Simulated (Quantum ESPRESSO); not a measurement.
Entries from a set of simulations; values are calculated unless marked as measured.

## Work function and surface energy of Pt(100) against thickness

The cell holds 8 atoms: 8 Pt. Its edges and angles: a = 2.772 Å, b = 2.772 Å, c = 28.720 Å, α = 90.0°, β = 90.0°, γ = 90.0°. It derives from Pt. Vacuum lies along c.

```
Pt
1.0
     2.77186    0.00000    0.00000
     0.00000    2.77186    0.00000
     0.00000    0.00000   28.72000
Pt
8
Direct
  0.50000 0.50000 0.26114
  0.00000 0.00000 0.32939
  0.50000 0.50000 0.39763
  0.00000 0.00000 0.46588
  0.50000 0.50000 0.53412
  0.00000 0.00000 0.60237
  0.50000 0.50000 0.67061
  0.00000 0.00000 0.73886
```

* method: plane-wave DFT, PBE, GBRV ultrasoft pseudopotentials (and 1 further level or step)
* program: Quantum ESPRESSO 7.5
* settings of one run: cutoff 40 Ry, smearing, Marzari-Vanderbilt smearing, smearing width 0.02 Ry, SCF threshold 1.00e-7, metal on, maxstep 100, builder fcc100, a 3.92, (3, 4, 5, 6, 7, 8) layers, vacuum 7.5, k 12, k2 12, gbrv-pbe-1.5 potentials, 12×12×1 k-mesh, assume isolated esm, esm bc bc1
* cost: 2 runs, 27 min in all on 4 MPI ranks of Arm Neoverse V2, shared host (the runs of this entry)
* notes: The slabs are cut from the bulk at the tabulated lattice constant and not relaxed; the surface energy comes from a straight line through the energies of all but the thinnest slab. Spin-orbit coupling is left out; depending on the atoms that carry the levels of interest, it can split and shift them by tenths of an eV to an eV or more.
* work function of the thickest slab, PBE, GBRV ultrasoft: 5.70 eV
* unrelaxed surface energy, PBE, GBRV ultrasoft: 1.75 J/m²
* work function of the thickest slab, PBE, SSSP efficiency: 5.70 eV
* unrelaxed surface energy, PBE, SSSP efficiency: 1.75 J/m²

The thickest slab gives a work function of 5.70 eV and the series an unrelaxed surface energy of 1.75 J/m² (PBE, GBRV ultrasoft). The work function swings by 0.05 eV over 3 to 8 layers and by 0.00 eV over the last step; confined states crossing the Fermi level and the finite mesh both contribute.

[Logs are printed without paths, hosts, clocks, repeated set-up lines and the standing remarks that a program may print on its own settings, such as how far it seeks lower states.]

[Hosts, paths, dates, database ids (printed as entryN), source tags and the programs' standing remarks are cut or masked in the printed files.]

[Maps of the electrostatic potential energy from the unnamed code leave out the sawtooth potential of an applied field or a dipole correction, so their vacuum need not be flat; planar profiles and work functions include it.]
